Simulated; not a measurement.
# honeycomb PAs monolayer: dipole of the cell against applied field, fitted and tested on a withheld row

System: honeycomb PAs monolayer, 1 As and 1 P in the cell. Cell as run: a = 3.423, b = 3.423, c = 19.324 Å, angles 90.0, 90.0, 120.0°, 2 atoms. From the study “Honeycomb PAs monolayer in a perpendicular field”.

Method: plane-wave DFT, PBE-D3(BJ), built-in PAW; response to a field along the normal, atoms held. The program's warnings: xc potential rough in thin density. Semilocal functionals give gaps that are too small, and excitons are not included. The field series itself is without spin-orbit coupling.

Computed values, one withheld:

| applied field (V/Å) | dipole of the cell (e·Å) |
| --- | --- |
| -0.2 | -0.0717 |
| -0.1 | -0.0499 |
| 0 | -0.0282 |
| 0.1 | ? |
| 0.2 | 0.0155 |
| 0.35 | 0.0483 |

Fit the rows given and predict the dipole of the cell at applied field = 0.1 V/Å.

**Law.** In a weak field the induced dipole is proportional to the field, so the points should lie on a straight line whose intercept is the permanent dipole. In symbols, p = c0 + c1 F, with dipole of the cell in e·Å.

**Fit.** Least squares on 5 rows: the means are 0.05 for F and -0.0172 for the value; the sums about the means are Sxx = 0.2 and Sxy = 0.043635. So c1 = Sxy/Sxx = 0.218175 and c0 = -0.0172 − c1 × 0.05 = -0.028109.

| applied field (V/Å) | computed | fit | computed − fit |
| --- | --- | --- | --- |
| -0.2 | -0.0717 | -0.07174 | 0.00004 |
| -0.1 | -0.0499 | -0.04993 | 0.00003 |
| 0 | -0.0282 | -0.02811 | -0.00009 |
| 0.2 | 0.0155 | 0.01553 | -0.00003 |
| 0.35 | 0.0483 | 0.04825 | 0.00005 |

The slope, 0.218 e Å²/V, is the response of the cell; times 14.40 eV Å it is a polarisability volume α of 3.14 Å³. Over the cell's area of 10.15 Å², 4πα/A = 3.89 Å, which in a slab model is d (1 − 1/ε).

**Prediction.** At applied field = 0.1 V/Å the law predicts -0.00629 e·Å. The computed value is -0.0064 e·Å, 0.00011 below the prediction. The row lies between fitted rows, so this is an interpolation. The miss is 2.1 times the rms residual of the fit, 0.00005.

Measured cost of this study's runs, whether or not they are used above (PBE-D3(BJ), AsP, 2 atoms, k-mesh 18×18×1, cutoff 420 eV), all on 2 threads of Arm Neoverse V1, shared host:

| run | runs | wall time |
| --- | --- | --- |
| SCF, bands and DOS | 2 | 18 s each |
| SCF and bands | 4 | 8.7 to 8.9 s each |

[Hosts, paths, dates, database ids (printed as entryN), source tags and the programs' standing remarks are cut or masked in the printed files.]

[Maps of the electrostatic potential energy from the program leave out the sawtooth potential of an applied field or a dipole correction, so their vacuum need not be flat; planar profiles and work functions include it.]
